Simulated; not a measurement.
# SiC/Be2C/Mg: a contact from a semiconductor to a metal, part 3 of 5

Is SiC/Be2C/Mg a contact for electrons or for holes? The semiconductor is SiC zinc blende(111), undoped, with its far face capped by hydrogen, and the metal is Mg hcp(0001), with Be2C fluorite(111) between them (whole trilayers). After relaxation the nearest pair at the metal is Mg–Be at 2.93 Å, at a slant. The common net has a side of 3.062 Å, which strains the semiconductor by -1.1 %, the layer between by +0.0 % and the metal by -4.0 %, against typed lattice constants near PBE's. The first steps treat the bulk crystals alone.

PBE DFT, plane waves, PAW files (the session's first sound run).

So far. Step 4 (Relaxing the interfaces): The largest force component on a free atom ends at 0.013 eV/Å. At one or more of this run's solves the program warned of density in the dipole ramp over its bound, where dipole, forces and levels can be off.

## (5) T(E) from the semiconductor into the metal, atomic planes in the barrier 6, gap between the electrodes 8.32 Å

This step: PBE DFT, plane waves, PAW files; ballistic transmission by layer matching between semi-infinite leads.

System of this step: SiC/Be2C/Mg. The cell holds 33 atoms: 9 C, 7 Si, 4 Be, 12 Mg and 1 H. Cell: a = 3.062 Å, b = 3.062 Å, c = 68.371 Å, α = 90.0°, β = 90.0°, γ = 120.0°. Regions: left electrode, 14 atoms (7 C and 7 Si); barrier, 6 atoms (4 Be and 2 C); right electrode, 12 atoms (12 Mg). Vacuum lies along c.

The semiconductor is one lead and the metal the other. The lead's open channels mark its band edges against the Fermi level.

The input, input.yaml:

```yaml
crystal:
  lattice:
    - [3.062, 0.0, 0.0]
    - [-1.531, 2.6517697864, 0.0]
    - [0.0, 0.0, 68.3707602523]
  atoms:
    - { symbol: C, position: [0.66666667, 0.33333333, 0.1184716971] }
    - { symbol: Si, position: [0.0, 0.0, 0.1278394405] }
    - { symbol: C, position: [0.0, 0.0, 0.1555432185] }
    - { symbol: Si, position: [0.33333333, 0.66666667, 0.1649109619] }
    - { symbol: C, position: [0.33333333, 0.66666667, 0.1926147399] }
    - { symbol: Si, position: [0.66666667, 0.33333333, 0.2019824833] }
    - { symbol: C, position: [0.66666667, 0.33333333, 0.2296862613] }
    - { symbol: Si, position: [0.0, 0.0, 0.2390540047] }
    - { symbol: C, position: [0.0, 0.0, 0.2667577827] }
    - { symbol: Si, position: [0.33333333, 0.66666667, 0.2761255261] }
    - { symbol: C, position: [0.33333333, 0.66666667, 0.3038293041] }
    - { symbol: Si, position: [0.66666667, 0.33333333, 0.3131970475] }
    - { symbol: C, position: [0.66666667, 0.33333333, 0.3410218062] }
    - { symbol: Si, position: [0.0, 0.0, 0.3501603988] }
    - { symbol: Be, position: [0.33333333, 0.66666667, 0.3843337307] }
    - { symbol: C, position: [0.66666667, 0.33333333, 0.3929100621] }
    - { symbol: Be, position: [0.0, 0.0, 0.4012801817] }
    - { symbol: Be, position: [0.66666667, 0.33333333, 0.4206498781] }
    - { symbol: C, position: [0.0, 0.0, 0.4294170348] }
    - { symbol: Be, position: [0.33333333, 0.66666667, 0.4375745264] }
    - { symbol: Mg, position: [0.66666667, 0.33333333, 0.4718216725] }
    - { symbol: Mg, position: [0.33333333, 0.66666667, 0.5110437632] }
    - { symbol: Mg, position: [0.66666667, 0.33333333, 0.5497112556] }
    - { symbol: Mg, position: [0.33333333, 0.66666667, 0.5883674552] }
    - { symbol: Mg, position: [0.66666667, 0.33333333, 0.6270236548] }
    - { symbol: Mg, position: [0.33333333, 0.66666667, 0.6656798544] }
    - { symbol: Mg, position: [0.66666667, 0.33333333, 0.704336054] }
    - { symbol: Mg, position: [0.33333333, 0.66666667, 0.7429922535] }
    - { symbol: Mg, position: [0.66666667, 0.33333333, 0.7816484531] }
    - { symbol: Mg, position: [0.33333333, 0.66666667, 0.8203046527] }
    - { symbol: Mg, position: [0.66666667, 0.33333333, 0.8589608523] }
    - { symbol: Mg, position: [0.33333333, 0.66666667, 0.8976170519] }
    - { symbol: H, position: [0.66666667, 0.33333333, 0.1023829481] }
kpoints:
  mp_grid: { grid: [12, 12, 1] }
scf:
  occupations: { method: fermi_dirac, width: 0.1 }
  max_iter: 150
hamiltonian:
  xc: pbe
efield:
  axis: 3
  dipole_correction: true
output:
  transmission:
    kmesh: [18, 18]
    e_range: [-2.5, 2.5]
    de: 0.05
    leads: [[5, 7], [26, 28]]
  dos: { projected: true, e_range: [-6, 5], de: 0.05 }
  write_potential: true
  write_density: true
  volumetric_format: npy
  elf: true
```

Run with:

```console
$ dft run input.yaml --threads 4 --pin off --max-ram 10240MiB --backend cpu --events-out ev --progress --plain --runs-dir out
```

Numbers of over 12 decimals in the logs are rounded to 6 here.

Output:

```text
[...]
Crystal: 33 atoms, lattice volume = 555.151 Å³
Basis set: ecut = 420 eV, 10801 PW (Γ)
Bands: 130, of which v1, the nominal top of the filled ones, is band 97 counted from 1 (96 counted from 0)
Symmetry: 6 space group operations
[...]
k-points: 19 of 144 (time reversal used)
[...]
SCF iter   1: F=—  HF=-30182.893924 eV  |F-HF|=—  |Δ(HF+E_count)|=         —  Δρ=3.52e-3  dr2=2.54e0  ethr=1.77e-3  p=-0.084 e·Å  D=-2.75e-2 V/Å  ΔV_dip=1.88 eV  dr2_dipole=1.95e-1  V_vac-E_F(+/−)=3.72/1.90 eV  ⟨swp⟩=10.3  Hψ=13349  notcnv=0  defer=191
[...]
SCF iter  13: F=-30182.804840 eV  HF=-30182.804840 eV  |F-HF|=4.82e-8  |Δ(HF+E_count)|=   7.11e-9  Δρ=1.23e-6  dr2=5.30e-8  ethr=5.18e-11  p=-0.018 e·Å  D=-6.00e-3 V/Å  ΔV_dip=0.41 eV  dr2_dipole=2.13e-9  V_vac-E_F(+/−)=3.63/3.27 eV  ⟨swp⟩=20.6  Hψ=11676  notcnv=0
[...]
SCF 1 converged in 13 iterations: F = -30182.804840 eV  dr2 = 5.30e-8
[...]
transmission: 197 of 1961 steps passed
transmission: 393 of 1961 steps passed
[...]
transmission: 1961 of 1961 steps passed
WARN: The output density's exchange-correlation potential varies sharply where the density is thin. Do not read a vacuum level from v_tot or v_xc, or from such a field of the output density. On a cell that repeats whose density bears no net charge and no dipole along the vacuum's axis use v_es (v_loc + v_h of the components); under efield.dipole_correction with no amplitude use v_es + v_field, which holds any externa [...]
SCF converged after 13 iterations
Free energy (F): -30182.804840 eV
[...]
Internal energy: -30182.567468 eV  (E = F + TS)
E sigma→0 (E₀):  -30182.686154 eV
Entropy (-TS):   -0.237372 eV (-7.193 meV/atom)
Fermi energy:    5.602332 eV
Dipole field:    D = -0.006034 V/Å  (p = -0.018512 e·Å, saw-weighted, corrected)
Work function:   Φ+ = 3.6316 eV (in doubt: plateau slope 3.7e-1 eV/Å)   Φ− = 3.2717 eV
[...]
--- Band table (eV; the first three rows and the last of 19) ---
  k-point 0: bands = [... 93 lower, 4.8075, 4.8075, 4.9188, 5.5327, 5.5327, 5.6798, 6.3906, 6.9689, ... 29 higher]
  k-point 1: bands = [... 93 lower, 4.5570, 4.7275, 4.9892, 5.0632, 5.3360, 5.7995, 6.4814, 7.0351, ... 29 higher]
  k-point 2: bands = [... 93 lower, 4.3085, 4.4959, 4.6697, 4.8148, 5.3966, 6.1287, 6.6506, 7.2429, ... 29 higher]
  k-point 18: bands = [... 93 lower, 5.5595, 5.5891, 5.6317, 5.7170, 5.7505, 5.8802, 5.8965, 5.9104, ... 29 higher]
--- Transmission ---
  basis      : 73 plane waves across, 53 finite elements along
  points     : 37, standing for a mesh of 18 x 18
  energies   : 101 from -2.500000 to 2.500000 eV about the Fermi level, 0.050000 eV apart; the leads are filled to 0.000000 eV, and channels, transmission and decay are at 0.000000 eV
  crystal 0  : C1Si1, at the sites [5, 7], period 2.5346 Å, over 17.74 Å; its Hamiltonian steps by up to 12.5 meV
    offset         : up to 0.0000 Å between an atom of the period and one for which it stands
    channels       : 0.000000e0 a spin
    conductance    : none, the energies end too early or step too widely for 300 K: set another output.transmission.e_range or a lower de, or, where they end at an eighth of basis.ecutwfc, a higher one
    slowest decay  : 0.1669 /Å at (0.5000, 0.0000)
  crystal 1  : Mg2, at the sites [26, 28], period 5.2859 Å, over 29.07 Å; its Hamiltonian steps by up to 6.3 meV
[...]
channels       : 9.290123e-1 a spin
[...]
slowest decay  : 0.0158 /Å at (0.2778, 0.0556)
  junction   : crystal 0 to crystal 1, 16.97 to 43.49 Å
    transmission   : 0.000000e0 a spin
[...]
```

The job ended after 3.2 min (4 threads of Arm Neoverse V1, shared host; peak memory 2.6 GiB; 12 min of CPU time).

In the SCF lines HF is the Harris–Foulkes energy and dr2 the Hartree energy of the density residual, in eV; the loop may stop once dr2 is under the threshold and the program's other checks hold. Hψ counts applications of the Hamiltonian.

This step gave:

| Quantity | Value |
| --- | --- |
| free energy | -30182.8048 eV |
| Fermi energy | 5.602 eV |
| level to which the leads are filled | 0 eV from the Fermi level |
| transmission at the Fermi level (a spin, zone mean) | 0 |
| channels of the lower lead | 0 |
| channels of the upper lead | 0.9290 |
| potential step in the lower lead | 12.5 meV |
| potential step in the upper lead | 6.3 meV |

One spin. The transmission, zone mean by energy, zero at the Fermi level:

energy (eV), transmission, zone mean and a bar:
```
   -2.400      0.348 ###########################
   -2.250      0.379 ##############################
   -2.200      0.372 #############################
   -2.000      0.298 ########################
   -1.800      0.195 ###############
   -1.600      0.138 ###########
   -1.400      0.091 #######
   -1.200      0.053 ####
   -1.000      0.005 
   -0.800      0.000 
   -0.600      0.000 
   -0.400      0.000 
   -0.200      0.000 
    0.000      0.000 
    0.200      0.000 
    0.400      0.000 
    0.600      0.002 
    0.800      0.006 
    1.000      0.013 #
    1.200      0.021 ##
    1.400      0.024 ##
    1.600      0.028 ##
    1.800      0.040 ###
    2.000      0.052 ####
    2.200      0.068 #####
    2.400      0.072 ######
```

One spin. Table of open channels, zone mean by energy, zero at the Fermi level:

```tsv
energy (eV)	lower lead	upper lead
-2.400	1.47	0.818
-2.200	1.34	0.873
-2.000	1.07	0.898
-1.800	0.769	0.889
-1.600	0.583	0.910
-1.400	0.435	0.948
-1.200	0.269	1.00
-1.000	0.0617	1.04
-0.800	0	0.910
-0.600	0	0.966
-0.400	0	0.824
-0.200	0	0.762
0.000	0	0.929
0.200	0	0.948
0.400	0	0.935
0.600	0.0278	1.05
0.800	0.0648	1.32
1.000	0.120	1.29
1.200	0.176	1.25
1.400	0.213	1.29
1.600	0.306	1.29
1.800	0.343	1.29
2.000	0.361	1.24
2.200	0.472	1.35
2.400	0.602	1.43
```

Projected DOS an atom over height of the atomic layer and energy from the Fermi level. Layers: H C Si C Si C Si C Si C Si C Si C Si Be C Be Be C Be Mg Mg Mg Mg Mg Mg Mg Mg Mg Mg Mg Mg; projections on atoms miss part of the total, and the computed bands can run out at the top of the range; a column is the mean of 3 neighbouring layers, the last of those left over.

Ten even steps from '_' (0.00 states/eV) to '@' (0.64 states/eV), each cell a mean:
```
====++====____________
--====--==____________
----==----____________
::::::::--____..______
..::::::--____........
__......::____........
__........____........
________..__..........
________..__..::::::::
________::____..::::..
________++............
________::::::::::::::
::--::--..------------
--**==**::==------====
==@@**%%==**==--======
==@@**@@++----========
++@@##@@**==++--======
==@@##%%**==++--------
==@@**%%##====--======
++**++****------------
++====++++----::----::
**++==++++--==::::::::
```
Columns: height of the atomic layer (Å) from 7.95 to 58.7 (not evenly spaced); rows upwards: energy from the Fermi level (eV) from -6 to 5.

ELF in the ca plane at fractional y = 0.333, with atoms of C and Si and Be and Mg and H within 0.2 Å of it. It is the smooth field of the valence electrons, not physical close to the nuclei.

Ten even steps from '0' (0.00 × 1e-1) to '9' (9.95 × 1e-1), each cell a mean:
```
00000000000000013677668874113454212577535677
00000000000000037999964664000111001332138864
00000000000000148999950363000000001211348840
00000000000000037999865774000111001343237865
00000000000000002566568874113554212577534668
00000000000000000001236653346887424577631245
00000000000000000000023432457898434567520023
00000000000000000011246763246787423577631246
```
Columns run along c (16.0 Å, from fractional 0.00 to 0.23 of the cell), rows up along a (3.1 Å). Atoms in or near the plane, at fractional coordinates: C at (0.12, 0.67), Si at (0.20, 0.67), C at (0.23, 0.67), H at (0.10, 0.67).

Electrostatic potential energy in the ca plane at fractional y = 0.333, with atoms of C and Si and Be and Mg and H within 0.2 Å of it. With pseudopotentials it is smooth inside the atoms' cores, unlike the true potential.

Ten even steps from '0' (-48 eV) to '9' (9 eV), each cell a mean:
```
99999999999999999999987889999998999975468987
99999999999999999986731389999999999840026730
99999999999999999961410179999999999730006610
99999999999999999987741489999999999851027841
99999999999999999999988889999988899986578988
99999999999999999999998878999877899988899998
99999999999999999999998777899877899999999998
99999999999999999999998878999888899998889998
```
Columns run along c (16.0 Å, from fractional 0.00 to 0.23 of the cell; values clipped at the 3rd and 97th percentile), rows up along a (3.1 Å). Atoms in or near the plane, at fractional coordinates: C at (0.12, 0.67), Si at (0.20, 0.67), C at (0.23, 0.67), H at (0.10, 0.67).

Valence density in the ca plane at fractional y = 0.333, with atoms of C and Si and Be and Mg and H within 0.2 Å of it. It is the smooth field of the valence electrons, not physical close to the nuclei.

Ten steps, logarithmic in the rise over the least value, from '0' (0 e/Å³) to '9' (25 e/Å³), each cell a mean:
```
23210000123321111111000012200000000000012100
44320000134432100110000058720000000000168610
44320000234432100000000179940000000000389820
44320000134432111110000047620000000000167510
23210000122221111111000001100000000000011000
11111000011110011221100000000000000000000000
01111000011110012222100000000000000000000000
12111000011111011221000000000000000000000000
```
Columns run along c (16.0 Å, from fractional 0.34 to 0.57 of the cell), rows up along a (3.1 Å). Atoms in or near the plane, at fractional coordinates: C at (0.34, 0.67), C at (0.39, 0.67), Be at (0.42, 0.67), Mg at (0.47, 0.67), Mg at (0.55, 0.67).

The semiconductor's channels close between -0.90 and +0.45 eV. In the worse lead the potential repeats within 12 meV, which the program lets pass. At one or more of this run's solves the program warned of density in the dipole ramp over its bound, where dipole, forces and levels can be off.

[end of part 3 of 5]

[Logs are printed without paths, hosts, clocks, repeated set-up lines and the standing remarks that a program may print on its own settings, such as how far it seeks lower states.]

[Hosts, paths, dates, database ids (printed as entryN), source tags and the programs' standing remarks are cut or masked in the printed files.]
